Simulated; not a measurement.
# Si on Ta(100): change of the work function, part 2 of 3

How does Si on the bridge site change the work function of Ta(100) as the layer fills?

Plane-wave DFT, PBE, built-in PAW (the session's first sound run).

So far, work function, upper face (eV): step 2 (the clean slab) 3.77; step 3 (46 atoms, coverage 0.111 ML, cell 3x3) 3.98; step 4 (21 atoms, coverage 0.25 ML, cell 2x2) 4.26.

### Step 5. The covered slab, k-mesh 5×5×1, coverage 0.5 ML

System of this step: Si/Ta(100). The cell holds 22 atoms: 20 Ta and 2 Si. Its edges and angles: a = 6.620 Å, b = 6.620 Å, c = 26.898 Å, α = 90.0°, β = 90.0°, γ = 90.0°. Vacuum lies along c.

File input.yaml:

```yaml
crystal:
  lattice:
    - [6.62, 0.0, 0.0]
    - [0.0, 6.62, 0.0]
    - [0.0, 0.0, 26.8978788507]
  atoms:
    - { symbol: Ta, position: [0.0, 0.0, 0.3345988749] }
    - { symbol: Ta, position: [0.25, 0.25, 0.3961278902] }
    - { symbol: Ta, position: [0.0, 0.0, 0.4581465184] }
    - { symbol: Ta, position: [0.25, 0.25, 0.5209496129] }
    - { symbol: Ta, position: [0.0, 0.0, 0.5745899974] }
    - { symbol: Ta, position: [0.0, 0.5, 0.3345988749] }
    - { symbol: Ta, position: [0.25, 0.75, 0.3961278902] }
    - { symbol: Ta, position: [0.0, 0.5, 0.4581465184] }
    - { symbol: Ta, position: [0.25, 0.75, 0.5209496129] }
    - { symbol: Ta, position: [0.0, 0.5, 0.5745899974] }
    - { symbol: Ta, position: [0.5, 0.0, 0.3345988749] }
    - { symbol: Ta, position: [0.75, 0.25, 0.3961278902] }
    - { symbol: Ta, position: [0.5, 0.0, 0.4581465184] }
    - { symbol: Ta, position: [0.75, 0.25, 0.5209496129] }
    - { symbol: Ta, position: [0.5, 0.0, 0.5745899974] }
    - { symbol: Ta, position: [0.5, 0.5, 0.3345988749] }
    - { symbol: Ta, position: [0.75, 0.75, 0.3961278902] }
    - { symbol: Ta, position: [0.5, 0.5, 0.4581465184] }
    - { symbol: Ta, position: [0.75, 0.75, 0.5209496129] }
    - { symbol: Ta, position: [0.5, 0.5, 0.5745899974] }
    - { symbol: Si, position: [0.25, 0.0, 0.6654011251] }
    - { symbol: Si, position: [0.75, 0.5, 0.6654011251] }
kpoints:
  mp_grid: { grid: [5, 5, 1] }
hamiltonian:
  xc: pbe
scf:
  occupations: { method: fermi_dirac, width: 0.1 }
  convergence: { dr2_threshold: 1.0e-08 }
efield:
  axis: 3
  dipole_correction: true
  ramp_position: 0.97
  ramp_width: 0.06
relax:
  f_tol: 0.02
  max_steps: 60
  constraints: [{ sites: [0, 1, 5, 6, 10, 11, 15, 16] }]
output:
  bader: true
  dos: { projected: true, e_range: [-8, 4] }
  write_potential: true
  write_density: true
  volumetric_format: npy
```

Launch:

```bash
$ dft run input.yaml --threads 4 --pin off --max-ram 12288MiB --backend cpu --events-out ev --progress --plain --runs-dir out
```

Elapsed: 8.9 min, on 4 threads of Arm Neoverse V1, shared host; peak memory 4.3 GiB.

The steps of the relaxation:

| step | energy less that of the first step (eV) | largest force component (eV/Å) |
| --- | --- | --- |
| 1 | 0.0000 | 1.9692 |
| 2 | -1.1365 | 1.5844 |
| 3 | -1.6175 | 0.3944 |
| 4 | -1.8705 | 0.4261 |
| 5 | -1.8688 | 0.6952 |
| 6 | -1.9544 | 0.0433 |
| 7 | -1.9569 | 0.0184 |

Relaxation step 5 was tried and not accepted.

The run keeps the 8 symmetry operations that it works with, so distortions that break them were not tested.

The atoms that moved most (Å):

| atom | dx | dy | dz | length |
| --- | --- | --- | --- | --- |
| Si21 | 0.000 | 0.000 | -0.715 | 0.715 |
| Si22 | 0.000 | 0.000 | -0.715 | 0.715 |
| Ta15 | 0.200 | 0.000 | 0.065 | 0.210 |
| Ta5 | -0.200 | 0.000 | 0.065 | 0.210 |
| Ta10 | 0.200 | 0.000 | 0.065 | 0.210 |
| Ta20 | -0.200 | 0.000 | 0.065 | 0.210 |
| Ta9 | 0.000 | 0.080 | -0.001 | 0.080 |
| Ta14 | 0.000 | 0.080 | -0.001 | 0.080 |

Final coordinates:

```
Ta Si
1.0
     6.62000    0.00000    0.00000
     0.00000    6.62000    0.00000
     0.00000    0.00000   26.89788
Ta Si
20 2
Direct
  0.00000 0.00000 0.33460
  0.25000 0.25000 0.39613
  0.99784 0.00000 0.45751
  0.25000 0.23793 0.52093
  0.96986 0.00000 0.57702
  0.00000 0.50000 0.33460
  0.25000 0.75000 0.39613
  0.00216 0.50000 0.45751
  0.25000 0.76207 0.52093
  0.03014 0.50000 0.57702
  0.50000 0.00000 0.33460
  0.75000 0.25000 0.39613
  0.50216 0.00000 0.45751
  0.75000 0.26207 0.52093
  0.53014 0.00000 0.57702
  0.50000 0.50000 0.33460
  0.75000 0.75000 0.39613
  0.49784 0.50000 0.45751
  0.75000 0.73793 0.52093
  0.46986 0.50000 0.57702
  0.25000 0.00000 0.63883
  0.75000 0.50000 0.63883
```

The density of states has structure finer than the step of the table below, so its rows give means over 0.25 eV, whole bins alone (the curve runs from -8 to 1.98 eV). Peaks (eV: height): -1.740: 43.5, -1.470: 62.6, -1.260: 63.7, -0.900: 43.6, -0.720: 40.7, 0.510: 41.6, 1.920: 45.8.

Density of states against energy, zero at the Fermi level; means over each step:

energy (eV), density of states (states/eV a cell) and a bar:
```
    -7.75        2.0 #
    -7.50        3.4 ##
    -7.25        3.8 ##
    -7.00        7.2 ####
    -6.75        1.7 #
    -6.50        2.6 #
    -6.25        1.6 #
    -6.00        0.9 
    -5.75        1.5 
    -5.50        4.8 ###
    -5.25        1.9 #
    -5.00        4.7 ###
    -4.75        6.9 ####
    -4.50        5.2 ###
    -4.25        9.2 ######
    -4.00       11.0 #######
    -3.75       16.4 ###########
    -3.50       14.9 ##########
    -3.25       17.4 ############
    -3.00       23.2 ################
    -2.75       25.0 #################
    -2.50       19.4 #############
    -2.25       17.9 ############
    -2.00       11.9 ########
    -1.75       31.2 #####################
    -1.50       30.5 #####################
    -1.25       43.2 ##############################
    -1.00       30.5 #####################
    -0.75       28.2 ###################
    -0.50       27.9 ###################
    -0.25       25.2 #################
     0.00       18.3 ############
     0.25       24.9 #################
     0.50       32.4 ######################
     0.75       20.7 ##############
     1.00       15.8 ###########
     1.25       15.9 ###########
     1.50       19.7 #############
     1.75       17.1 ############
```

The relaxation took 7 steps and lowered the energy by 2.0 eV; the largest force on the free atoms ends at 0.018 eV/Å.

The covered face has 4.60 eV, +0.84 eV against the clean one; the bare back face has moved by +0.00 eV, a measure of how thin the slab is.

### Step 6. Adsorbate added, k-mesh 9×9×1, coverage 1 ML

System of this step: Si/Ta(100). The cell holds 6 atoms: 5 Ta and 1 Si. Cell: a = 3.310 Å, b = 3.310 Å, c = 26.898 Å, α = 90.0°, β = 90.0°, γ = 90.0°. Vacuum lies along c.

input.yaml, the sections that differ from step 5:

```yaml
crystal:
  lattice:
    - [3.31, 0.0, 0.0]
    - [0.0, 3.31, 0.0]
    - [0.0, 0.0, 26.8978788507]
  atoms:
    - { symbol: Ta, position: [0.0, 0.0, 0.3345988749] }
    - { symbol: Ta, position: [0.5, 0.5, 0.3961278902] }
    - { symbol: Ta, position: [0.0, 0.0, 0.4581465184] }
    - { symbol: Ta, position: [0.5, 0.5, 0.5209496129] }
    - { symbol: Ta, position: [0.0, 0.0, 0.5745899974] }
    - { symbol: Si, position: [0.5, 0.0, 0.6654011251] }
kpoints:
  mp_grid: { grid: [9, 9, 1] }
relax:
  f_tol: 0.02
  max_steps: 60
  constraints: [{ sites: [0, 1] }]
output:
  bader: true
  write_potential: true
  write_density: true
  volumetric_format: npy
# hamiltonian, scf, efield: as in step 5
```

The job ended after 56 s (4 threads; peak memory 0.69 GiB).

Step by step:

```csv
step,energy less that of the first step (eV),largest force component (eV/Å)
1,0.0000,1.8344
2,-0.3144,0.5724
3,-0.3794,0.2521
4,-0.3843,0.1194
5,-0.3874,0.0090
```

The run keeps the 4 symmetry operations that it works with, so distortions that break them were not tested.

The atoms that moved most (Å):

| atom | dx | dy | dz | length |
| --- | --- | --- | --- | --- |
| Si6 | 0.000 | 0.000 | -0.370 | 0.370 |
| Ta5 | 0.000 | 0.000 | 0.113 | 0.113 |
| Ta4 | 0.000 | 0.000 | -0.013 | 0.013 |
| Ta3 | 0.000 | 0.000 | -0.006 | 0.006 |

The relaxed structure:

```cif
data_structure
_symmetry_space_group_name_H-M 'P 1'
_symmetry_Int_Tables_number 1
_cell_length_a 3.3100
_cell_length_b 3.3100
_cell_length_c 26.8979
_cell_angle_alpha 90.000
_cell_angle_beta 90.000
_cell_angle_gamma 90.000
_cell_volume 294.70
loop_
_atom_site_label
_atom_site_type_symbol
_atom_site_fract_x
_atom_site_fract_y
_atom_site_fract_z
_atom_site_occupancy
Ta1 Ta 0.00000 0.00000 0.33460 1
Ta2 Ta 0.50000 0.50000 0.39613 1
Ta3 Ta 0.00000 0.00000 0.45793 1
Ta4 Ta 0.50000 0.50000 0.52045 1
Ta5 Ta 0.00000 0.00000 0.57878 1
Si6 Si 0.50000 0.00000 0.65166 1
```

Running mean over 1.655 Å of the planar mean; the ramp of the sawtooth is left out. Electron's electrostatic potential energy less the Fermi level against z:

z (Å), electron's electrostatic potential energy less the Fermi level (eV) and a bar from the least value:
```
        4        4.0 #############################
        5        3.9 ############################
        6        3.8 ############################
        7        3.0 ###########################
        8       -2.6 ################
        9       -9.8 ##
       10      -10.2 #
       11      -10.1 ##
       12      -10.0 ##
       13       -9.8 ##
       14      -10.2 #
       15      -10.9 
       16       -7.9 ######
       17       -5.0 ###########
       18       -3.3 ###############
       19        3.2 ###########################
       20        4.6 ##############################
       21        4.7 ##############################
       22        4.7 ##############################
       23        4.7 ##############################
```

The relaxation took 5 steps and lowered the energy by 0.39 eV; the largest force on the free atoms ends at 0.0090 eV/Å.

The covered face has 4.74 eV, +0.97 eV against the clean one; the bare back face has moved by -0.00 eV, a measure of how thin the slab is.

### Step 7. Work function against coverage

This step: plane-wave DFT, PBE, built-in PAW; work function against coverage.

The runs are now put side by side.

Numbers from this step:

* work function of the clean face: 3.765 eV
* largest change of the work function: 0.9706 eV

Work function of the covered face against coverage:

```
coverage (adsorbates/nm²)  work function of the covered face (eV)
                     0.00                                    3.77
                     1.01                                    3.98
                     2.28                                    4.26
                     4.56                                    4.60
                     9.13                                    4.74
```

The dipole per adsorbate comes from the change of the cell's dipole. Coverage, by row:

```csv
coverage (1/nm²),coverage (ML),work function (eV),change (eV),"dipole per adsorbate, positive end outwards (debye)",mean height of the added atoms over the highest substrate atom (Å)
1.014,0.1111,3.977,0.2114,-0.546,1.472
2.282,0.25,4.263,0.497,-0.57,1.629
4.564,0.5,4.602,0.8364,-0.484,1.663
9.127,1,4.736,0.9706,-0.283,1.96
```

### Step 8. The slab at 0.25 ML, atoms frozen

This step: plane-wave DFT, PBE, built-in PAW.

System of this step: Si/Ta(100). The cell holds 21 atoms: 20 Ta and 1 Si. Its edges and angles: a = 6.620 Å, b = 6.620 Å, c = 26.898 Å, α = 90.0°, β = 90.0°, γ = 90.0°. Vacuum lies along c.

To see where the charge goes, the covered slab, the bare substrate and the adsorbate layer are each run at the same frozen positions and on the same grid.

File input.yaml:

```yaml
crystal:
  lattice:
    - [6.62, 0.0, 0.0]
    - [0.0, 6.62, 0.0]
    - [0.0, 0.0, 26.8978788507]
  atoms:
    - { symbol: Ta, position: [0.0, 0.0, 0.3345988749] }
    - { symbol: Ta, position: [0.25, 0.25, 0.3961278902] }
    - { symbol: Ta, position: [0.0039970077, 0.0, 0.4576045051] }
    - { symbol: Ta, position: [0.25, 0.2459851114, 0.5239578832] }
    - { symbol: Ta, position: [-0.0329354902, 0.0, 0.5765844402] }
    - { symbol: Ta, position: [0.0, 0.5, 0.3345988749] }
    - { symbol: Ta, position: [0.25, 0.75, 0.3961278902] }
    - { symbol: Ta, position: [0.0053304921, 0.5, 0.458223856] }
    - { symbol: Ta, position: [0.25, 0.7540148886, 0.5239578832] }
    - { symbol: Ta, position: [-0.0052758456, 0.5, 0.5747991685] }
    - { symbol: Ta, position: [0.5, 0.0, 0.3345988749] }
    - { symbol: Ta, position: [0.75, 0.25, 0.3961278902] }
    - { symbol: Ta, position: [0.4960029923, 0.0, 0.4576045051] }
    - { symbol: Ta, position: [0.75, 0.2571345365, 0.5183560499] }
    - { symbol: Ta, position: [0.5329354902, 0.0, 0.5765844402] }
    - { symbol: Ta, position: [0.5, 0.5, 0.3345988749] }
    - { symbol: Ta, position: [0.75, 0.75, 0.3961278902] }
    - { symbol: Ta, position: [0.4946695079, 0.5, 0.458223856] }
    - { symbol: Ta, position: [0.75, 0.7428654635, 0.5183560499] }
    - { symbol: Ta, position: [0.5052758456, 0.5, 0.5747991685] }
    - { symbol: Si, position: [0.25, 0.0, 0.6371644175] }
kpoints:
  mp_grid: { grid: [5, 5, 1] }
hamiltonian:
  xc: pbe
scf:
  occupations: { method: fermi_dirac, width: 0.1 }
  convergence: { dr2_threshold: 1.0e-08 }
efield:
  axis: 3
  dipole_correction: true
  ramp_position: 0.97
  ramp_width: 0.06
output:
  write_potential: true
  write_density: true
  volumetric_format: npy
```

The job ended after 93 s (4 threads; peak memory 4.2 GiB; 6.1 min of CPU time).

This step gave:

- energy at zero smearing: -199266.1176 eV
- work function, upper face: 4.262 eV
- work function, lower face: 3.972 eV
- dipole along the normal: -0.07043 e·Å
- step between the vacuum levels: 0.2908 eV

The work function of the upper face is 4.26 eV.

### Step 9. The substrate of the 0.25 ML cell alone

System of this step: Si/Ta(100), substrate alone, atoms held. The cell holds 20 atoms: 20 Ta. Cell: a = 6.620 Å, b = 6.620 Å, c = 26.898 Å, α = 90.0°, β = 90.0°, γ = 90.0°. Vacuum lies along c.

The second part, atoms unmoved.

input.yaml: that of step 8 with these lines changed.

```diff
@@ -26,3 +26,2 @@
     - { symbol: Ta, position: [0.5052758456, 0.5, 0.5747991685] }
-    - { symbol: Si, position: [0.25, 0.0, 0.6371644175] }
 kpoints:
```

The job ended after 93 s (4 threads; peak memory 4 GiB).

Numbers from this step:

| Property | Result |
| --- | --- |
| energy at zero smearing | -198630.4367 eV |
| work function, upper face | 3.812 eV |
| work function, lower face | 3.962 eV |
| dipole along the normal | 0.03614 e·Å |
| step between the vacuum levels | -0.1492 eV |

The work function of the upper face is 3.81 eV.

### Step 10. The adsorbate layer of the 0.25 ML cell alone

System of this step: Si/Ta(100), adsorbate layer alone, atoms held. The cell holds 1 atom: 1 Si. Its edges and angles: a = 6.620 Å, b = 6.620 Å, c = 26.898 Å, α = 90.0°, β = 90.0°, γ = 90.0°. Vacuum lies along c.

The third part; a free layer of atoms may carry a moment, so spin is on.

input.yaml, the sections that differ from step 9:

```yaml
crystal:
  lattice:
    - [6.62, 0.0, 0.0]
    - [0.0, 6.62, 0.0]
    - [0.0, 0.0, 26.8978788507]
  atoms:
    - { symbol: Si, position: [0.25, 0.0, 0.6371644175], spin: 1.0 }
magnetization:
  spin_polarized: true
# kpoints, hamiltonian, scf, efield, output: as in step 9
```

It took 7.9 s on 4 threads; peak memory 1 GiB; 28 s of CPU time.

Numbers from this step:

* energy at zero smearing: -631.3018 eV
* total moment: 2.000 μB
* site moments: 1.947 μB
* work function, upper face: 4.564 eV
* dipole along the normal: 3.90e-6 e·Å

Site moment by atom:

| atom | site moment (μB) |
| --- | --- |
| Si1 | 1.95 |

The free layer carries a moment of 2.0 μB a cell.

### Step 11. Where the charge went at 0.25 ML

This step: plane-wave DFT, PBE, built-in PAW; density difference on adsorption.

The densities of the parts are taken from that of the whole and averaged over planes; the first moment of what is left gives the step in the potential.

Numbers from this step:

```
largest charge moved                 : -0.003303 e/Å²
potential step from the moved charge : 0.4398 eV
```

The electron density difference oscillates, so the rows of the table below give means over windows of 1 Å about each position, cut where the curve ends. Its maxima inside the range that stand out by 2 % of the span (Å: e/Å³): 9.0: 1.8e-4, 11.7: 4.2e-4, 13.7: 5.6e-4, 15.1: -3.7e-4, 16.7: 0.00505. Its minima: 8.4: -3.1e-4, 10.6: -2.4e-4, 12.3: -1.5e-4, 14.5: -0.00161, 15.5: -0.00421, 18.1: -9.8e-4.

Planar mean, whole system less its parts. Electron density difference against z; means over each step:

z (Å), electron density difference (e/Å³) and a bar from the least value:
```
        4    0.00000 #########
        5    0.00000 #########
        6    0.00002 #########
        7    0.00007 ##########
        8   -0.00010 #########
        9    0.00001 #########
       10   -0.00003 #########
       11   -0.00003 #########
       12    0.00011 ##########
       13    0.00005 ##########
       14   -0.00041 #######
       15   -0.00160 
       16   -0.00044 #######
       17    0.00358 ##############################
       18   -0.00063 ######
       19   -0.00048 #######
       20   -0.00010 #########
       21   -0.00002 #########
       22    0.00000 #########
       23    0.00000 #########
```

Planar mean, whole system less its parts. Electrons moved below z against z:

```
z (Å)  electrons moved below z (e/Å²)
    4                          1.7e-7
    5                          1.5e-6
    6                          1.1e-5
    7                          5.7e-5
    8                          9.5e-5
    9                         -2.6e-5
   10                          4.5e-6
   11                         -1.2e-4
   12                          8.4e-5
   13                          5.2e-5
   14                          2.4e-4
   15                         -9.1e-4
   16                        -0.00330
   17                          2.8e-4
   18                          9.9e-4
   19                          2.4e-4
   20                          4.0e-5
   21                          5.3e-6
   22                          5.5e-7
   23                         -1.4e-8
```

[end of part 2 of 3]

[Logs are printed without paths, hosts, clocks, repeated set-up lines and the standing remarks that a program may print on its own settings, such as how far it seeks lower states.]

[Hosts, paths, dates, database ids (printed as entryN), source tags and the programs' standing remarks are cut or masked in the printed files.]

[Maps of the electrostatic potential energy from the program leave out the sawtooth potential of an applied field or a dipole correction, so their vacuum need not be flat; planar profiles and work functions include it.]

[The density of states shown here was stored with 400 of the rows of the run's finer table, so its peaks can read low, often by over a quarter, or be missed, and its means over a window can be off by a tenth or more.]
